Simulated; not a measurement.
# Slab bands of 2 layers of Li on Ag(111)

Aim: the slab bands of 2 layers of Li on Ag(111), with their weight on the outer layers.

Main program and level: unnamed code; plane-wave DFT, PBE, built-in PAW, in the first sound run; inputs show where later runs differ.

**1. Starting point**

The cell holds 10 atoms: 8 Ag and 2 Li. Its edges and angles: a = 2.892 Å, b = 2.892 Å, c = 39.252 Å, α = 90.0°, β = 90.0°, γ = 60.0°. Vacuum lies along c.

**2. Relaxing the slab**

The structure is relaxed first, because levels and dipoles at a surface follow the positions of the outer atoms.

The input, input.yaml:

```yaml
crystal:
  lattice:
    - [2.8920667351, 0.0, 0.0]
    - [1.4460333675, 2.504603262, 0.0]
    - [0.0, 0.0, 39.2522634089]
  atoms:
    - { symbol: Ag, position: [0.0, 0.0, 0.2292861409] }
    - { symbol: Ag, position: [0.3333333333, 0.3333333333, 0.2894447763] }
    - { symbol: Ag, position: [0.6666666667, 0.6666666667, 0.3496034116] }
    - { symbol: Ag, position: [0.0, 0.0, 0.409762047] }
    - { symbol: Ag, position: [0.3333333333, 0.3333333333, 0.4699206823] }
    - { symbol: Ag, position: [0.6666666667, 0.6666666667, 0.5300793177] }
    - { symbol: Ag, position: [0.0, 0.0, 0.590237953] }
    - { symbol: Ag, position: [0.3333333333, 0.3333333333, 0.6503965884] }
    - { symbol: Li, position: [0.6666666667, 0.6666666667, 0.7105552237] }
    - { symbol: Li, position: [0.0, 0.0, 0.7707138591] }
kpoints:
  mp_grid: { grid: [18, 18, 1] }
hamiltonian:
  xc: pbe
scf:
  occupations: { method: fermi_dirac, width: 0.1 }
  convergence: { dr2_threshold: 1.0e-08 }
efield:
  axis: 3
  dipole_correction: true
  ramp_position: 0.97
  ramp_width: 0.06
relax:
  f_tol: 0.01
  max_steps: 60
  constraints: [{ sites: [2, 3, 4, 5] }]
output:
  write_potential: true
  write_density: true
  volumetric_format: npy
```

Command:

```bash
$ dft run input.yaml --threads 4 --pin off --max-ram 12288MiB --backend cpu --events-out ev --progress --plain --runs-dir out
```

Numbers of over 12 decimals in the logs are rounded to 6 here.

What it wrote:

```text
Engine: dft, aarch64-unknown-linux-gnu
Pseudopotentials: kind: paw
Pseudopotential: Ag, paw, valence charge 19, recommended cutoff 420 eV (normal), Ag.paw
Pseudopotential: Li, paw, valence charge 3, recommended cutoff 420 eV (normal), Li.paw
Functional definition: PBE
  parameter kappa = 0.804
  parameter beta = 0.066725
  exchange = pbe_x(kappa = kappa, mu = beta*pi^2/3)
  correlation = pbe_c(beta = beta)
Crystal: 10 atoms, lattice volume = 284.323 Å³
Basis set: ecut = 420 eV, 5531 PW (Γ), exchange–correlation on 40×40×540 points (8 copies of the dense FFT grid, shifted against one another)
Bands: 95, of which v1, the nominal top of the filled ones, is band 79 counted from 1 (78 counted from 0)
Symmetry: 6 space group operations
Space group: P3m1 (ITA 156), of the structure as read, at distance tolerance 6.6e-5 Å
k-points: 37 of 324 (time reversal used)
Non-local potential: Ag, projectors of the file, l = 0: 3, l = 1: 2, l = 2: 2, l = 3: 1
Non-local potential: Li, projectors of the file, l = 0: 3, l = 1: 2, l = 2: 1
PAW form: soft (Blöchl's): semilocal exchange-correlation on the pseudo side does not see the compensation charge
PAW one-centre angular grid: Ag, 590 points (default); XC on 64 Gauss nodes
PAW one-centre angular grid: Li, 110 points (default); XC on 64 Gauss nodes
Initial density: superposition of atomic densities (neutral atoms: chi_scale 0, normalization atom), corrected by the library's trained network
Initial wavefunctions: pseudopotential atomic-orbital guess
Functional: x = pbe(κ = 0.804, μ = 0.219515), c = pbe(β = 0.066725)
SCF iter   1: F=—  HF=-61133.347507 eV  |F-HF|=—  |Δ(HF+E_count)|=         —  Δρ=2.24e-3  dr2=2.41e0  ethr=1.77e-3  p=0.036 e·Å  D=2.28e-2 V/Å  ΔV_dip=-0.89 eV  dr2_dipole=2.27e0  V_vac-E_F(+/−)=3.36/4.25 eV  ⟨swp⟩=6.7  Hψ=13459  notcnv=0  defer=132
efield: sawtooth ramp at fractional position 0.9700 (set: `efield.ramp_position`, or a place that a band, a saddle search or an elastic batch's reference lends), width 0.0600; the density the first Hamiltonian is built on has a dipole p = 0.036 e·Å; the dipole correction subtracts the counter field D = 2.28e-2 V/Å, which shifts the + side's vacuum level by -0.89 eV against the − side's; the planar-averaged density in the ramp window peaks in size at 2.2e-5 e/Å³
preconditioner: auto → LDOS  [metal: Δε(μ)=0.065 eV  Ē_g=8.997 eV  σ=0.100 eV  W_gap=0.16  n_scr=30 (ndim 8)  ℏωp=20.9 eV  f_vac=0.392  D(μ)=2.76/eV (n_scr^D=16)  β→1.0]
SCF iter   2: F=—  HF=-61133.327345 eV  |F-HF|=—  |Δ(HF+E_count)|=   2.02e-2  Δρ=7.28e-4  dr2=4.38e-2  ethr=1.52e-3  p=0.041 e·Å  D=2.59e-2 V/Å  ΔV_dip=-1.02 eV  dr2_dipole=3.93e-2  V_vac-E_F(+/−)=3.42/4.44 eV  ⟨swp⟩=1.6  Hψ=4192  notcnv=0  defer=129
SCF iter   3: F=—  HF=-61133.326721 eV  |F-HF|=—  |Δ(HF+E_count)|=   6.24e-4  Δρ=3.61e-4  dr2=8.55e-4  ethr=2.77e-5  p=0.039 e·Å  D=2.45e-2 V/Å  ΔV_dip=-0.96 eV  dr2_dipole=1.10e-4  V_vac-E_F(+/−)=3.47/4.44 eV  ⟨swp⟩=1.9  Hψ=3724  notcnv=0  defer=131
SCF iter   4: F=—  HF=-61133.326696 eV  |F-HF|=—  |Δ(HF+E_count)|=   2.53e-5  Δρ=1.31e-4  dr2=8.18e-5  ethr=5.41e-7  p=0.038 e·Å  D=2.40e-2 V/Å  ΔV_dip=-0.94 eV  dr2_dipole=8.16e-6  V_vac-E_F(+/−)=3.49/4.43 eV  ⟨swp⟩=2.4  Hψ=5288  notcnv=0  defer=131
SCF iter   5: F=—  HF=-61133.326673 eV  |F-HF|=—  |Δ(HF+E_count)|=   2.32e-5  Δρ=7.78e-5  dr2=2.57e-5  ethr=5.18e-8  p=0.037 e·Å  D=2.35e-2 V/Å  ΔV_dip=-0.92 eV  dr2_dipole=3.88e-6  V_vac-E_F(+/−)=3.51/4.43 eV  ⟨swp⟩=2.1  Hψ=5926  notcnv=0  defer=131
SCF iter   6: F=—  HF=-61133.326683 eV  |F-HF|=—  |Δ(HF+E_count)|=   1.08e-5  Δρ=2.66e-5  dr2=2.68e-6  ethr=1.63e-8  p=0.036 e·Å  D=2.30e-2 V/Å  ΔV_dip=-0.90 eV  dr2_dipole=5.00e-7  V_vac-E_F(+/−)=3.53/4.43 eV  ⟨swp⟩=2.1  Hψ=5489  notcnv=0  defer=131
SCF iter   7: F=—  HF=-61133.326791 eV  |F-HF|=—  |Δ(HF+E_count)|=   1.07e-4  Δρ=7.93e-6  dr2=2.99e-7  ethr=1.70e-9  p=0.036 e·Å  D=2.29e-2 V/Å  ΔV_dip=-0.90 eV  dr2_dipole=9.54e-9  V_vac-E_F(+/−)=3.53/4.43 eV  ⟨swp⟩=2.3  Hψ=5254  notcnv=0  defer=131
SCF iter   8: F=—  HF=-61133.326791 eV  |F-HF|=—  |Δ(HF+E_count)|=   1.25e-7  Δρ=4.12e-6  dr2=7.02e-8  ethr=1.90e-10  p=0.036 e·Å  D=2.28e-2 V/Å  ΔV_dip=-0.90 eV  dr2_dipole=7.02e-9  V_vac-E_F(+/−)=3.53/4.43 eV  ⟨swp⟩=2.2  Hψ=5429  notcnv=0  defer=131
SCF iter   9: F=-61133.326791 eV  HF=-61133.326791 eV  |F-HF|=9.53e-10  |Δ(HF+E_count)|=   7.50e-9  Δρ=1.22e-6  dr2=6.59e-9  ethr=6.33e-12  p=0.036 e·Å  D=2.28e-2 V/Å  ΔV_dip=-0.90 eV  dr2_dipole=9.37e-10  V_vac-E_F(+/−)=3.53/4.43 eV  ⟨swp⟩=7.0  Hψ=22297  notcnv=0
SCF 1 converged in 9 iterations: F = -61133.326791 eV  dr2 = 6.59e-9
  greatest PAW one-centre occupation: 1.000 electrons in one spin orbital (limit 2), on the Ag atom at site 7 (counted from 0), in its partial waves of l = 0
relax step   1: F+E_penalty+E_count = -61133.32679086 eV  Δ(F+E_penalty+E_count) = +0.000e0 eV  max|allowed force component| = 4.310e-1 eV/Å  Δτ_max = 0.0000 Å  (9 SCF iters, accepted)
Initial density: handed on by an earlier stage of this run
Initial wavefunctions: those handed on with the density
iter 1 solved again at ethr=6.92e-5 eV; its pass at ethr=3.10e-3 eV (dr2=1.09e-1 eV) is discarded
SCF iter   1: F=—  HF=-61133.382439 eV  |F-HF|=—  |Δ(HF+E_count)|=         —  Δρ=4.47e-3  dr2=1.13e-1  ethr=6.92e-5  p=0.036 e·Å  D=2.28e-2 V/Å  ΔV_dip=-0.90 eV  dr2_dipole=2.40e-2  V_vac-E_F(+/−)=3.54/4.44 eV  ⟨swp⟩=1.6  Hψ=12328  notcnv=0  defer=171
efield: sawtooth ramp at fractional position 0.9700 (set: `efield.ramp_position`, or a place that a band, a saddle search or an elastic batch's reference lends), width 0.0600; the density the first Hamiltonian is built on has a dipole p = 0.036 e·Å; the dipole correction subtracts the counter field D = 2.28e-2 V/Å, which shifts the + side's vacuum level by -0.90 eV against the − side's; the planar-averaged density in the ramp window peaks in size at 3.1e-6 e/Å³
preconditioner: auto → LDOS  [metal: Δε(μ)=0.039 eV  Ē_g=8.903 eV  σ=0.100 eV  W_gap=0.10  n_scr=30 (ndim 8)  ℏωp=20.9 eV  f_vac=0.387  D(μ)=2.82/eV (n_scr^D=16)  β→1.0]
SCF iter   2: F=—  HF=-61133.368975 eV  |F-HF|=—  |Δ(HF+E_count)|=   1.35e-2  Δρ=3.98e-3  dr2=7.62e-2  ethr=6.92e-5  p=0.035 e·Å  D=2.20e-2 V/Å  ΔV_dip=-0.86 eV  dr2_dipole=4.27e-3  V_vac-E_F(+/−)=3.55/4.42 eV  ⟨swp⟩=2.0  Hψ=6672  notcnv=0  defer=171
SCF iter   3: F=—  HF=-61133.359181 eV  |F-HF|=—  |Δ(HF+E_count)|=   9.79e-3  Δρ=1.43e-3  dr2=5.89e-3  ethr=4.82e-5  p=0.037 e·Å  D=2.34e-2 V/Å  ΔV_dip=-0.92 eV  dr2_dipole=9.92e-5  V_vac-E_F(+/−)=3.55/4.47 eV  ⟨swp⟩=2.0  Hψ=6472  notcnv=0  defer=171
[...]
SCF iter   9: F=—  HF=-61133.369334 eV  |F-HF|=—  |Δ(HF+E_count)|=  3.64e-11  Δρ=9.16e-7  dr2=9.53e-8  ethr=1.50e-10  p=0.036 e·Å  D=2.29e-2 V/Å  ΔV_dip=-0.90 eV  dr2_dipole=6.63e-8  V_vac-E_F(+/−)=3.56/4.46 eV  ⟨swp⟩=1.2  Hψ=3351  notcnv=0  defer=170
SCF iter  10: F=-61133.369334 eV  HF=-61133.369334 eV  |F-HF|=8.14e-9  |Δ(HF+E_count)|=   1.02e-9  Δρ=6.34e-7  dr2=7.37e-9  ethr=6.33e-12  p=0.036 e·Å  D=2.29e-2 V/Å  ΔV_dip=-0.90 eV  dr2_dipole=1.73e-9  V_vac-E_F(+/−)=3.56/4.46 eV  ⟨swp⟩=7.0  Hψ=20291  notcnv=0
SCF 3 converged in 10 iterations: F = -61133.369334 eV  dr2 = 7.37e-9
relax step   3: F+E_penalty+E_count = -61133.36933439 eV  Δ(F+E_penalty+E_count) = -1.126e-2 eV  max|allowed force component| = 2.675e-2 eV/Å  Δτ_max = 0.0490 Å  (10 SCF iters, accepted)
SCF iter   1: F=—  HF=-61133.369687 eV  |F-HF|=—  |Δ(HF+E_count)|=         —  Δρ=2.60e-4  dr2=3.40e-3  ethr=2.07e-5  p=0.036 e·Å  D=2.29e-2 V/Å  ΔV_dip=-0.90 eV  dr2_dipole=9.58e-4  V_vac-E_F(+/−)=3.56/4.46 eV  ⟨swp⟩=2.3  Hψ=5128  notcnv=0  defer=171
efield: sawtooth ramp at fractional position 0.9700 (set: `efield.ramp_position`, or a place that a band, a saddle search or an elastic batch's reference lends), width 0.0600; the density the first Hamiltonian is built on has a dipole p = 0.036 e·Å; the dipole correction subtracts the counter field D = 2.29e-2 V/Å, which shifts the + side's vacuum level by -0.90 eV against the − side's; the planar-averaged density in the ramp window peaks in size at 2.8e-6 e/Å³
preconditioner: auto → LDOS  [metal: Δε(μ)=0.035 eV  Ē_g=8.905 eV  σ=0.100 eV  W_gap=0.09  n_scr=30 (ndim 8)  ℏωp=20.9 eV  f_vac=0.386  D(μ)=2.85/eV (n_scr^D=16)  β→1.0]
SCF iter   2: F=—  HF=-61133.369531 eV  |F-HF|=—  |Δ(HF+E_count)|=   1.56e-4  Δρ=2.73e-4  dr2=7.51e-4  ethr=2.15e-6  p=0.036 e·Å  D=2.28e-2 V/Å  ΔV_dip=-0.89 eV  dr2_dipole=1.28e-4  V_vac-E_F(+/−)=3.57/4.46 eV  ⟨swp⟩=2.0  Hψ=5145  notcnv=0  defer=171
SCF iter   3: F=—  HF=-61133.369465 eV  |F-HF|=—  |Δ(HF+E_count)|=   6.55e-5  Δρ=1.40e-4  dr2=9.04e-5  ethr=4.76e-7  p=0.036 e·Å  D=2.28e-2 V/Å  ΔV_dip=-0.90 eV  dr2_dipole=5.65e-6  V_vac-E_F(+/−)=3.57/4.46 eV  ⟨swp⟩=2.0  Hψ=6035  notcnv=0  defer=171
SCF iter   4: F=—  HF=-61133.369453 eV  |F-HF|=—  |Δ(HF+E_count)|=   1.27e-5  Δρ=2.61e-5  dr2=2.99e-6  ethr=5.72e-8  p=0.036 e·Å  D=2.28e-2 V/Å  ΔV_dip=-0.90 eV  dr2_dipole=3.11e-7  V_vac-E_F(+/−)=3.57/4.46 eV  ⟨swp⟩=2.3  Hψ=6057  notcnv=0  defer=171
SCF iter   5: F=—  HF=-61133.369541 eV  |F-HF|=—  |Δ(HF+E_count)|=   8.85e-5  Δρ=8.73e-6  dr2=3.74e-7  ethr=1.89e-9  p=0.036 e·Å  D=2.29e-2 V/Å  ΔV_dip=-0.90 eV  dr2_dipole=1.67e-11  V_vac-E_F(+/−)=3.57/4.46 eV  ⟨swp⟩=2.9  Hψ=6350  notcnv=0  defer=171
SCF iter   6: F=—  HF=-61133.369541 eV  |F-HF|=—  |Δ(HF+E_count)|=   5.73e-8  Δρ=3.01e-6  dr2=9.85e-8  ethr=2.37e-10  p=0.036 e·Å  D=2.29e-2 V/Å  ΔV_dip=-0.90 eV  dr2_dipole=6.17e-9  V_vac-E_F(+/−)=3.56/4.46 eV  ⟨swp⟩=2.0  Hψ=5790  notcnv=0  defer=171
SCF iter   7: F=—  HF=-61133.369541 eV  |F-HF|=—  |Δ(HF+E_count)|=   4.60e-8  Δρ=2.43e-6  dr2=4.57e-8  ethr=6.23e-11  p=0.036 e·Å  D=2.29e-2 V/Å  ΔV_dip=-0.90 eV  dr2_dipole=1.00e-10  V_vac-E_F(+/−)=3.56/4.46 eV  ⟨swp⟩=2.2  Hψ=4964  notcnv=0  defer=171
SCF iter   8: F=-61133.369541 eV  HF=-61133.369541 eV  |F-HF|=3.27e-10  |Δ(HF+E_count)|=   1.52e-9  Δρ=6.12e-7  dr2=3.06e-9  ethr=6.33e-12  p=0.036 e·Å  D=2.29e-2 V/Å  ΔV_dip=-0.90 eV  dr2_dipole=1.91e-11  V_vac-E_F(+/−)=3.56/4.46 eV  ⟨swp⟩=7.0  Hψ=21798  notcnv=0
SCF 4 converged in 8 iterations: F = -61133.369541 eV  dr2 = 3.06e-9
relax step   4: F+E_penalty+E_count = -61133.36954127 eV  Δ(F+E_penalty+E_count) = -2.069e-4 eV  max|allowed force component| = 2.392e-3 eV/Å  Δτ_max = 0.0190 Å  (8 SCF iters, accepted)
NSCF: frozen V_eff on 37 k-points
the band table was solved once a step of the walk had ended and its energy, with any forces and stress, was formed, with the checks that follow a solve (17023 applications of the Hamiltonian). They found nothing against the state; the energy, forces and stress were not computed again (output.eigenvalues in the input reference)
WARN: The output density's exchange-correlation potential varies sharply where the density is thin. Do not read a vacuum level from v_tot or v_xc, or from such a field of the output density. On a cell that repeats whose density bears no net charge and no dipole along the vacuum's axis use v_es (v_loc + v_h of the components); under efield.dipole_correction with no amplitude use v_es + v_field, which holds any externa [...]
SCF converged after 8 iterations
Free energy (F): -61133.369541 eV
Harris-Foulkes:  -61133.369541 eV  (|F-HF|=3.27e-10)
Internal energy: -61133.273008 eV  (E = F + TS)
E sigma→0 (E₀):  -61133.321275 eV
Entropy (-TS):   -0.096533 eV (-9.653 meV/atom)
Fermi energy:    6.977806 eV
Dipole field:    D = 0.022921 V/Å  (p = 0.036015 e·Å, saw-weighted, corrected)
Work function:   Φ+ = 3.5629 eV   Φ− = 4.4626 eV
Levels:          The Fermi level and band energies are counted from a zero that moves with the ramp; work functions are not
--- Per-component energies (eV) ---
  E_band       = -3592.648221
  E_kinetic    = 4261.821187
  E_local      = -502202.415399  (includes V_loc(G=0)·N_el)
  E_nonlocal   = 573.120340
  E_hartree    = 249495.224990
  E_xc         = -1499.358399
  E_vxc        = -1905.418655  (∫ρ·V_xc dr)
  E_paw        = -31257.874193  (= ΣΔE_a)
  E_vpaw       = -3317.107320  (= ΣTr[D̂ρ^β])
  E_aug_tail   = 0.002643  (compensation charges beyond the density's cutoff)
  E_efield     = 0.000413  (sawtooth field / dipole correction)
  E_vefield    = 6.897027  (∫n·V_field dr)
  E_ewald      = 219496.205410
  E_smearing   = -0.096533  (= −TS)
  E_closure    = -0.000000  (closes the sum)
  Σ components = -61133.369541   (vs F -61133.369541, Δ=0.00e0)
--- Forces (eV/Å), atoms counted from 1 ---
  atom   1  Ag     0.00000000     0.00000000    -0.00074235
  atom   2  Ag     0.00000000     0.00000000     0.00040372
  atom   3  Ag    -0.00000000    -0.00000000    -0.16600062
  atom   4  Ag    -0.00000000    -0.00000000    -0.02103504
  atom   5  Ag     0.00000000     0.00000000     0.01709744
  atom   6  Ag     0.00000000     0.00000000     0.16826559
  atom   7  Ag     0.00000000     0.00000000     0.00239174
  atom   8  Ag     0.00000000     0.00000000     0.00021710
  atom   9  Li    -0.00000000    -0.00000000    -0.00208972
  atom  10  Li    -0.00000000     0.00000000     0.00148906
  max |Σ_I F_I| component: 3.07e-6 eV/Å
--- Band table (eV; the first three rows and the last of 37) ---
  k-point 0: bands = [... 75 lower, 3.6859, 3.8481, 3.8481, 3.9610, 3.9610, 4.0958, 4.8967, 5.8135, ... 12 higher]
  k-point 1: bands = [... 75 lower, 3.6879, 3.7812, 3.8505, 3.9248, 3.9647, 4.3178, 5.1088, 6.0064, ... 12 higher]
  k-point 2: bands = [... 75 lower, 3.6922, 3.8342, 3.8566, 3.9747, 4.2188, 4.6969, 5.5571, 6.4318, ... 12 higher]
  k-point 36: bands = [... 75 lower, 9.4587, 9.5993, 10.1921, 10.2091, 10.2144, 10.3802, 10.4708, 10.5104, ... 12 higher]
--- Relaxed structure (4 steps of the walk, 4 accepted, 0 SCFs on fresh bases) ---
  F+E_penalty+E_count = -61133.36954127 eV   max|allowed force component| = 2.392e-3 eV/Å
  atoms:
    - { symbol: Ag, position: [0, -2.625359528083489e-18, 0.226673] }
    - { symbol: Ag, position: [0.333333, 0.333333, 0.288210] }
    - { symbol: Ag, position: [0.666667, 0.666667, 0.3496034116] }
    - { symbol: Ag, position: [0.0, 0.0, 0.409762047] }
    - { symbol: Ag, position: [0.333333, 0.333333, 0.469921] }
    - { symbol: Ag, position: [0.666667, 0.666667, 0.5300793177] }
    - { symbol: Ag, position: [0, 1.5274355266597286e-18, 0.591758] }
    - { symbol: Ag, position: [0.333333, 0.333333, 0.654244] }
    - { symbol: Li, position: [0.666667, 0.666667, 0.710423] }
    - { symbol: Li, position: [0, 2.2800353429588005e-18, 0.772984] }
```

Wall time 2 min (4 threads of Arm Neoverse V1, shared host); peak memory 1.2 GiB; 7.9 min of CPU time.

Relaxation path:

```csv
step,energy less that of the first step (eV),largest force component (eV/Å)
1,0.0000,0.4310
2,-0.0313,0.2489
3,-0.0425,0.0268
4,-0.0428,0.0024
```

The run keeps the 6 symmetry operations that it works with, so distortions that break them were not tested.

The atoms that moved most (Å):

```csv
atom,dx,dy,dz,length
Ag8,0.000,0.000,0.151,0.151
Ag1,0.000,0.000,-0.103,0.103
Li10,0.000,0.000,0.089,0.089
Ag7,0.000,0.000,0.060,0.060
Ag2,0.000,0.000,-0.048,0.048
Li9,0.000,0.000,-0.005,0.005
```

Final coordinates:

```cif
data_structure
_symmetry_space_group_name_H-M 'P 1'
_symmetry_Int_Tables_number 1
_cell_length_a 2.8921
_cell_length_b 2.8921
_cell_length_c 39.2523
_cell_angle_alpha 90.000
_cell_angle_beta 90.000
_cell_angle_gamma 60.000
_cell_volume 284.32
loop_
_atom_site_label
_atom_site_type_symbol
_atom_site_fract_x
_atom_site_fract_y
_atom_site_fract_z
_atom_site_occupancy
Ag1 Ag 0.00000 0.00000 0.22667 1
Ag2 Ag 0.33333 0.33333 0.28821 1
Ag3 Ag 0.66667 0.66667 0.34960 1
Ag4 Ag 0.00000 0.00000 0.40976 1
Ag5 Ag 0.33333 0.33333 0.46992 1
Ag6 Ag 0.66667 0.66667 0.53008 1
Ag7 Ag 0.00000 0.00000 0.59176 1
Ag8 Ag 0.33333 0.33333 0.65424 1
Li9 Li 0.66667 0.66667 0.71042 1
Li10 Li 0.00000 0.00000 0.77298 1
```

This step gave:

```
energy at zero smearing        : -61133.3213 eV
work function, upper face      : 3.563 eV
work function, lower face      : 4.463 eV
dipole along the normal        : 0.03601 e·Å
step between the vacuum levels : -0.8997 eV
```

The relaxation took 4 steps and lowered the energy by 0.043 eV; the largest force on the free atoms ends at 0.0024 eV/Å.

The work function of the upper face is 3.56 eV.

(Part 1 of 3 ends here.)

[Logs are printed without paths, hosts, clocks, repeated set-up lines and the standing remarks that a program may print on its own settings, such as how far it seeks lower states.]

[Hosts, paths, dates, database ids (printed as entryN), source tags and the programs' standing remarks are cut or masked in the printed files.]

[Maps of the electrostatic potential energy from the program leave out the sawtooth potential of an applied field or a dipole correction, so their vacuum need not be flat; planar profiles and work functions include it.]
